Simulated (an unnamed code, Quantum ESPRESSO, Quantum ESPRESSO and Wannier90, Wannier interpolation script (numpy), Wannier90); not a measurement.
# free-standing square Fe monolayer, spacing 2.394 A: anomalous Hall and Nernst conductivities from Wannier functions

How large a transverse current does the Berry curvature of free-standing square Fe monolayer, spacing 2.394 A drive, and how does it follow the filling?

Main program and level: Quantum ESPRESSO and Wannier90; PBE, plane waves, spinors with spin–orbit coupling; Wannier interpolation.

This is a report of a sequence of runs, with most program output left out.

## Step 1: Set-up

The cell holds 1 atom: 1 Fe. Cell: a = 2.394 Å, b = 2.394 Å, c = 14.000 Å, α = 90.0°, β = 90.0°, γ = 90.0°. model lattice. Vacuum lies along c.

 

## Step 2: SCF on spinors

Without spin–orbit coupling the anomalous Hall conductivity of a collinear magnet vanishes, so the run uses two-component states. It also sets the energy scale for the windows of the Wannier step. With the coupling on, the direction of the moments lowers the symmetry and decides which components may be finite.

Starting order: parallel moments, majority spin along (0.00, 0.00, 1.00).

scf.in reads:

```
&control
  calculation = 'scf', prefix = 'w', outdir = './tmp', pseudo_dir = './pseudo'
/
&system
  ibrav = 0, nat = 1, ntyp = 1
  ecutwfc = 62
  occupations = 'smearing', smearing = 'gauss', degauss = 0.009996
  nbnd = 29
  noncolin = .true., lspinorb = .true.
  starting_magnetization(1) = 0.262, angle1(1) = 0.0000, angle2(1) = 0.0000
/
&electrons
  conv_thr = 1e-09, mixing_beta = 0.4, mixing_mode = 'plain', electron_maxstep = 100
/
CELL_PARAMETERS angstrom
 2.39400000 0.00000000 0.00000000
 0.00000000 2.39400000 0.00000000
 0.00000000 0.00000000 14.00000000
ATOMIC_SPECIES
 Fe 1.0 Fe.upf
ATOMIC_POSITIONS crystal
 Fe 0.00000000 0.00000000 0.50000000
K_POINTS automatic
 9 9 1 0 0 0
```

Command:

```sh
$ OMP_NUM_THREADS=1 mpirun -n 2 pw.x -nk 2 -in scf.in > scf.out
```

The job ended after 38 s (2 MPI ranks of Arm Neoverse V2, shared host; 76 s of CPU time).

This step gave:

| Property | Result |
| --- | --- |
| Fermi energy | -0.9989 eV |
| magnetization | 0, 0, 2.83 μB |
| absolute magnetization | 2.97 μB |

Spin moment in the sphere by atom:

| atom | x (μB) | y (μB) | z (μB) | size |
| --- | --- | --- | --- | --- |
| Fe1 | 0.00 | 0.00 | 2.78 | 2.78 |

The run ends ferromagnetic, in the typed pattern.

## Step 3: States along a path

A path that lies mostly off the mesh serves as the test of the interpolation.

bands.in reads:

```
&control
  calculation = 'bands', prefix = 'w', outdir = './tmp', pseudo_dir = './pseudo', verbosity = 'low'
/
&system
  ibrav = 0, nat = 1, ntyp = 1
  ecutwfc = 62
  occupations = 'smearing', smearing = 'gauss', degauss = 0.009996
  nbnd = 29
  noncolin = .true., lspinorb = .true.
  starting_magnetization(1) = 0.262, angle1(1) = 0.0000, angle2(1) = 0.0000
/
&electrons
  conv_thr = 1e-09, mixing_beta = 0.4, mixing_mode = 'plain', electron_maxstep = 100, diago_full_acc = .true.
/
CELL_PARAMETERS angstrom
 2.39400000 0.00000000 0.00000000
 0.00000000 2.39400000 0.00000000
 0.00000000 0.00000000 14.00000000
ATOMIC_SPECIES
 Fe 1.0 Fe.upf
ATOMIC_POSITIONS crystal
 Fe 0.00000000 0.00000000 0.50000000
K_POINTS crystal_b
4
 0.00000000 0.00000000 0.00000000 10
 0.00000000 0.50000000 0.00000000 10
 0.50000000 0.50000000 0.00000000 10
 0.00000000 0.00000000 0.00000000 10
```

Command:

```sh
$ OMP_NUM_THREADS=1 mpirun -n 2 pw.x -nk 2 -in bands.in > bands.out
```

It took 41 s on 2 MPI ranks; 81 s of CPU time.

## Step 4: States on the Wannier mesh

This interface needs every point of a uniform mesh, without symmetry, and many empty states for the outer window.

nscf.in reads:

```
&control
  calculation = 'nscf', prefix = 'w', outdir = './tmp', pseudo_dir = './pseudo', verbosity = 'low'
/
&system
  ibrav = 0, nat = 1, ntyp = 1
  ecutwfc = 62
  occupations = 'smearing', smearing = 'gauss', degauss = 0.009996
  nbnd = 89
  noncolin = .true., lspinorb = .true.
  starting_magnetization(1) = 0.262, angle1(1) = 0.0000, angle2(1) = 0.0000
  nosym = .true., noinv = .true.
/
&electrons
  conv_thr = 1e-09, mixing_beta = 0.4, mixing_mode = 'plain', electron_maxstep = 100, diago_full_acc = .true.
/
CELL_PARAMETERS angstrom
 2.39400000 0.00000000 0.00000000
 0.00000000 2.39400000 0.00000000
 0.00000000 0.00000000 14.00000000
ATOMIC_SPECIES
 Fe 1.0 Fe.upf
ATOMIC_POSITIONS crystal
 Fe 0.00000000 0.00000000 0.50000000
K_POINTS crystal
36
 0.0000000000 0.0000000000 0.0000000000 0.02777778
 0.0000000000 0.1666666667 0.0000000000 0.02777778
 0.0000000000 0.3333333333 0.0000000000 0.02777778
 ... (the rest of the uniform mesh)
```

Command:

```sh
$ OMP_NUM_THREADS=1 mpirun -n 2 pw.x -nk 2 -in nscf.in > nscf.out
```

Elapsed: 3 min, on 2 MPI ranks; 6 min of CPU time.

## Step 5: Overlaps, projections and spin matrices

Overlaps between neighbouring points give spreads and the position operator; the spin matrices serve the spin current.

pw2wan.in reads:

```
&inputpp
  outdir = './tmp', prefix = 'w', seedname = 'w'
  write_mmn = .true., write_amn = .true., write_spn = .true., spn_formatted = .true.
/
```

Command:

```sh
$ OMP_NUM_THREADS=1 mpirun -n 2 pw2wannier90.x -in pw2wan.in > pw2wannier90.out
```

Run time: 29 s. Hardware: 2 MPI ranks.

## Step 6: Wannier90

The subspace is chosen for smoothness across the zone with the frozen states kept; with no localisation steps the functions are the projections of the trial orbitals on that subspace.

w.win reads:

```
num_wann = 18
num_bands = 81
exclude_bands = 1-8
dis_win_max = 27.49
dis_froz_max = 2.0
dis_num_iter = 100
dis_conv_tol = 1e-7
dis_mix_ratio = 0.8
num_iter = 0
conv_tol = 1e-6
conv_window = 4
num_print_cycles = 50
guiding_centres = true
spinors = true
spn_formatted = true
write_u_matrices = true
begin projections
f=0.000000,0.000000,0.500000:s;p;d
end projections
begin unit_cell_cart
ang
 2.39400000 0.00000000 0.00000000
 0.00000000 2.39400000 0.00000000
 0.00000000 0.00000000 14.00000000
end unit_cell_cart
begin atoms_frac
Fe 0.00000000 0.00000000 0.50000000
end atoms_frac
mp_grid = 6 6 1
begin kpoints
 0.0000000000 0.0000000000 0.0000000000
 0.0000000000 0.1666666667 0.0000000000
 0.0000000000 0.3333333333 0.0000000000
 ... (the rest of the uniform mesh)
end kpoints
```

Command:

```sh
$ OMP_NUM_THREADS=1 mpirun -n 2 wannier90.x w > wannier90.out
```

Wannier90's subspace iteration was stopped at its cap, which is common practice; the check of the interpolation is the first test of the model.

Numbers from this step:

```
gauge-invariant spread : 16.30 Å²
diagonal spread        : 0.6902 Å²
off-diagonal spread    : 9.574 Å²
total spread           : 26.56 Å²
```

## Step 7: Check of the interpolation

Before any sum the model is held against the path.

w.win reads:

```
(the same file with)
geninterp = true
```

Command:

```sh
$ OMP_NUM_THREADS=1 postw90.x w > geninterp.out
```

Wannier model against the run's bands. The electronic bands at the labelled points (eV, zero at the Fermi level; # counts the bands kept):

| point | #5 | #6 | #7 | #8 | #9 | #10 | #11 | #12 |
| --- | --- | --- | --- | --- | --- | --- | --- | --- |
| Γ | -1.82 | -1.40 | -1.33 | -0.74 | -0.20 | 0.08 | 0.33 | 1.66 |
| halfway | -2.70 | -1.32 | -1.29 | -1.03 | -0.47 | 0.49 | 1.78 | 2.05 |
| X | -1.65 | -1.19 | -1.16 | 1.09 | 1.09 | 1.23 | 1.39 | 1.90 |
| halfway | -1.36 | -1.22 | -0.69 | 0.33 | 0.68 | 1.57 | 3.95 | 4.81 |
| M | -1.88 | -0.20 | -0.16 | 0.55 | 1.93 | 3.39 | 7.28 | 7.44 |
| halfway | -2.21 | -2.11 | -0.92 | -0.28 | -0.11 | 0.74 | 0.94 | 1.50 |
| Γ | -1.82 | -1.40 | -1.33 | -0.74 | -0.20 | 0.08 | 0.33 | 1.66 |

The same for DFT:

| point | #5 | #6 | #7 | #8 | #9 | #10 | #11 | #12 |
| --- | --- | --- | --- | --- | --- | --- | --- | --- |
| Γ | -1.82 | -1.40 | -1.33 | -0.74 | -0.20 | 0.08 | 0.33 | 1.66 |
| X | -1.65 | -1.19 | -1.16 | 1.09 | 1.09 | 1.23 | 1.39 | 1.90 |
| M | -1.88 | -0.20 | -0.16 | 0.55 | 1.93 | 3.19 | 7.16 | 7.32 |
| Γ | -1.82 | -1.40 | -1.33 | -0.74 | -0.20 | 0.08 | 0.33 | 1.66 |

Read from the output:

- miss along the path near the Fermi energy, r.m.s.: 0.0379 eV
- miss along the path near the Fermi energy, largest: 0.2614 eV

## Step 8: Hall conductivity by postw90

postw90 sums the same curvature point by point at zero temperature, here on a coarse mesh as a check of size and sign.

w.win reads:

```
(the same file with)
berry = true
berry_task = ahc
berry_kmesh = 66 66 1
berry_curv_adpt_kmesh = 3
berry_curv_adpt_kmesh_thresh = 200
fermi_energy_min = -1.9989
fermi_energy_max = 0.0011
fermi_energy_step = 0.1
```

Command:

```sh
$ OMP_NUM_THREADS=1 mpirun -n 2 postw90.x w > ahc.out
```

T = 0 K, mesh [66, 66, 1]. Table of anomalous Hall conductivity, xy by shift of the Fermi energy, zero at the Fermi energy typed for the model:

| shift of the Fermi energy (eV) | anomalous Hall conductivity, xy (e²/h) |
| --- | --- |
| -1.000 | -0.202 |
| -0.900 | -0.185 |
| -0.800 | -0.262 |
| -0.700 | -0.605 |
| -0.600 | -1.86 |
| -0.500 | -0.554 |
| -0.400 | -0.498 |
| -0.300 | -0.817 |
| -0.200 | -1.55 |
| -0.100 | -0.769 |
| 0.000 | -0.895 |
| 0.100 | -0.233 |
| 0.200 | -0.183 |
| 0.300 | -0.149 |
| 0.400 | -0.128 |
| 0.500 | -0.083 |
| 0.600 | -0.077 |
| 0.700 | -0.085 |
| 0.800 | -0.08 |
| 0.900 | -0.074 |
| 1.000 | -0.075 |

The scan is centred on the Fermi energy typed for the model. At zero temperature and on this coarse mesh it is a rough check: at zero shift it gives -0.895 against -0.924 from the script's dense sum, whose Fermi energy is moved by -38 meV.

## Step 9: Interpolation on dense meshes

The Berry curvature peaks sharply where spin–orbit coupling splits states near the Fermi energy, so the sum is repeated on finer meshes, and a temperature smooths the occupation step.

A script takes Wannier90's subspace and gauge as they are, with no iterations of its own, and reads the exact spin matrices. Pairs of states closer than 0.02 eV are damped in the spin and orbital sums (the key broadening serves the optics alone). Meshes are rounded to multiples of the Wannier mesh, and the results are averaged over the point group, which imposes its zeros and equalities. The cell holds 14.0 Å along the normal, vacuum included. Logs give S/cm of that cell; tables and results give the sheet's conductance, and components with a current or field along the normal have no meaning. The axis is that of the majority spin, which the programs print as a positive magnetization.

berry.in reads:

```
seed = w
model = wannier90
reduce_mesh = true
fermi_energy = -0.99885
temperature = 200
threads = 2
electrons = 8
moments = -0.000 0.000 2.782
meshes = 66 66 1  144 144 1  216 216 1
outer_window = -6.9 27.49
frozen_window = -6.9 2.0
broadening = 0.05
plane = -0.5 -0.5 -0.0  1 0 0  0 1 0
plane_points = 61
node_window = 0.2
node_mesh = 14
```

Command:

```sh
$ python berry.py berry.in
```

Counting electrons on the dense mesh moves the Fermi energy by -38 meV from the typed one; the mesh and smearing of the self-consistent run and the miss of the model all enter. All sums of the script use the moved value.

The model follows the run's bands within 1.5 eV of the Fermi energy to 38 meV r.m.s. and 261 meV at worst, inside the 50 and 400 meV that were set as limits.

On the meshes from coarse to fine the Hall conductance at 200 K reads -0.931, -0.925 and -0.924 e²/h. The last step changes it by under 1 %, so at the Fermi energy the sum has settled for this model.

On the meshes from coarse to fine the spin Hall component z:xy at 200 K reads -0.221, -0.220 and -0.220 (hbar/e) e²/h. The last step changes it by under 1 %, so at the Fermi energy the sum has settled for this model.

T = 200 K, mesh [216, 216, 1]. Table of anomalous Hall conductivity, xy by shift of the Fermi energy, zero at the neutral filling:

shift of the Fermi energy (eV), anomalous Hall conductivity, xy (e²/h) and a bar from the least value:
```
    -1.50      -1.51 ####
    -1.40      -1.04 ############
    -1.35      -1.03 ############
    -1.25      -0.26 #########################
    -1.20      -0.22 ##########################
    -1.10      -0.20 ##########################
    -1.00      -0.20 ##########################
    -0.95      -0.18 ##########################
    -0.85       0.03 ##############################
    -0.75      -0.27 #########################
    -0.70      -0.40 #######################
    -0.60      -1.44 #####
    -0.55      -1.77 
    -0.45      -0.57 ####################
    -0.35      -0.51 #####################
    -0.30      -0.62 ###################
    -0.20      -1.02 ############
    -0.10      -1.01 #############
    -0.05      -0.82 ################
     0.00      -0.92 ##############
     0.05      -0.73 #################
     0.10      -0.38 #######################
     0.20      -0.20 ##########################
     0.30      -0.16 ###########################
     0.35      -0.15 ###########################
     0.45      -0.07 ############################
     0.55      -0.05 #############################
     0.60      -0.05 #############################
     0.70      -0.07 ############################
     0.75      -0.07 ############################
     0.85      -0.07 ############################
     0.95      -0.07 ############################
     1.00      -0.08 ############################
     1.10      -0.08 ############################
     1.20      -0.07 ############################
     1.25      -0.07 ############################
     1.35      -0.11 ############################
     1.40      -0.12 ############################
     1.50      -0.17 ###########################
```

T = 200 K, mesh [216, 216, 1]. Spin Hall conductivity, z:xy against shift of the Fermi energy, zero at the neutral filling:

| shift of the Fermi energy (eV) | spin Hall conductivity, z:xy ((hbar/e) e²/h) |
| --- | --- |
| -1.50 | 0.679 |
| -1.40 | 0.416 |
| -1.30 | 0.145 |
| -1.20 | 0.038 |
| -1.10 | 0.014 |
| -1.00 | -0.01 |
| -0.90 | -0.083 |
| -0.80 | -0.129 |
| -0.65 | -0.306 |
| -0.55 | -0.789 |
| -0.45 | -0.219 |
| -0.35 | -0.121 |
| -0.25 | -0.109 |
| -0.15 | -0.408 |
| -0.05 | -0.24 |
| 0.00 | -0.22 |
| 0.05 | -0.175 |
| 0.15 | -0.084 |
| 0.25 | -0.062 |
| 0.35 | -0.051 |
| 0.45 | -0.073 |
| 0.55 | -0.075 |
| 0.65 | -0.049 |
| 0.80 | -0.034 |
| 0.90 | -0.03 |
| 1.00 | -0.029 |
| 1.10 | -0.029 |
| 1.20 | -0.025 |
| 1.30 | -0.036 |
| 1.40 | -0.046 |
| 1.50 | -0.067 |

The orbital current is built from atom-centred L of all projected shells; its size, and at times its sign, hang on that choice and on the model.

T = 200 K, mesh [216, 216, 1]. Table of orbital Hall conductivity, z:xy by shift of the Fermi energy, zero at the neutral filling:

shift of the Fermi energy (eV), orbital Hall conductivity, z:xy ((hbar/e) e²/h) and a bar from the least value:
```
    -1.50       2.06 ##############################
    -1.35       1.58 ################
    -1.20       1.05 
    -1.05       1.11 ##
    -0.95       1.17 ####
    -0.80       1.30 #######
    -0.65       1.30 ########
    -0.50       1.30 ########
    -0.35       1.49 #############
    -0.20       1.95 ###########################
    -0.05       1.97 ###########################
     0.00       1.92 ##########################
     0.05       1.90 #########################
     0.20       1.87 ########################
     0.35       1.87 ########################
     0.50       1.83 #######################
     0.65       1.76 #####################
     0.80       1.73 ####################
     0.95       1.74 #####################
     1.05       1.78 ######################
     1.20       1.83 #######################
     1.35       1.95 ###########################
     1.50       1.61 #################
```

Sign(Ω) log10(1 + |Ω|/Å²), Ω along z of the filled states over k along [1.0, 0.0, 0.0] and k along [0.0, 1.0, 0.0].

Ten even steps from '0' (-0.04) to '9' (1.29), each cell a mean:
```
000631000000000000000000136000
004931000000011110000000139400
579731111000112211000111137975
222332112110000000011211233222
001112211100000000001112211100
001111111000000000000111111100
000111110000000000000011111000
000011000000000000000000110000
000000000000000000000000000000
001100000000000000000000001100
011210000000000000000000012110
011210000000000000000000012110
001100000000000000000000001100
000000000000000000000000000000
000011000000000000000000110000
000111110000000000000011111000
001111111000000000000111111100
001112211100000000001112211100
222332112110000000011211233222
579731111000112211000111137975
004931000000011110000000139400
000631000000000000000000136000
```
Columns: k along [1.0, 0.0, 0.0] from -0.5 to 0.5; rows upwards: k along [0.0, 1.0, 0.0] from -0.5 to 0.5.

## Step 10: By hand

The log gives -255.8 S/cm for a cell 14.00 Å high. A sheet's conductance is that value times the height: -255.8 S/cm × 14.00×10⁻⁸ cm = -3.581×10⁻⁵ S. One quantum is e²/h = 3.874×10⁻⁵ S, so the sheet carries -0.924 e²/h, whatever the vacuum.

## Step 11: Results

```
state                                                     : ferromagnetic
anomalous Hall conductivity at 200 K, σ_xy                : -0.924 e²/h
anomalous Nernst conductivity at 200 K                    : 0.015 nA/K, in doubt
spin Hall conductivity z:xy (spin:current,field) at 200 K : -0.22 (hbar/e) e²/h
Wannier functions                                         : 18, miss along the path 38 meV r.m.s. near the Fermi energy
```

At 200 K the intrinsic Hall conductivity of the sheet is -0.924 e²/h. The spin Hall conductivity z:xy is -0.22 (hbar/e) e²/h. In doubt: the Nernst value (on a common mesh the model from a second program gives -0.955 against 0.0151 for one component). A shift of the Fermi energy by ±0.1 eV moves the largest component between -1.01 and -0.382 e²/h, so doping, disorder or another functional can change it much. The curvature on the map reaches about 85 Å². In the results only the spin Hall component with the spin along the moments is given; where spin–orbit splittings are small, it also hangs on the damping of close pairs (0.02 eV here). Only the intrinsic part is computed; wherever there are carriers, scattering adds side-jump and skew parts of either sign. The typed magnetic state was kept; it was not shown to be the lowest, and a real sample may order otherwise. The atoms were not relaxed.

[Logs and program files are shortened in this print: banners, set-up blocks, solver, clock and traceback lines can be left out without a mark of their own.]

[Logs are printed without paths, hosts, clocks, repeated set-up lines and the standing remarks that a program may print on its own settings, such as how far it seeks lower states.]

[Hosts, paths, dates, database ids (printed as entryN), source tags and the programs' standing remarks are cut or masked in the printed files.]

[Where a cell is said to come from a database of computed structures, the database is the Materials Project.]

[Lattice constants of own cells that a recipe calls measured were typed without a cited source.]

[This study's Quantum ESPRESSO runs used version 7.5.]
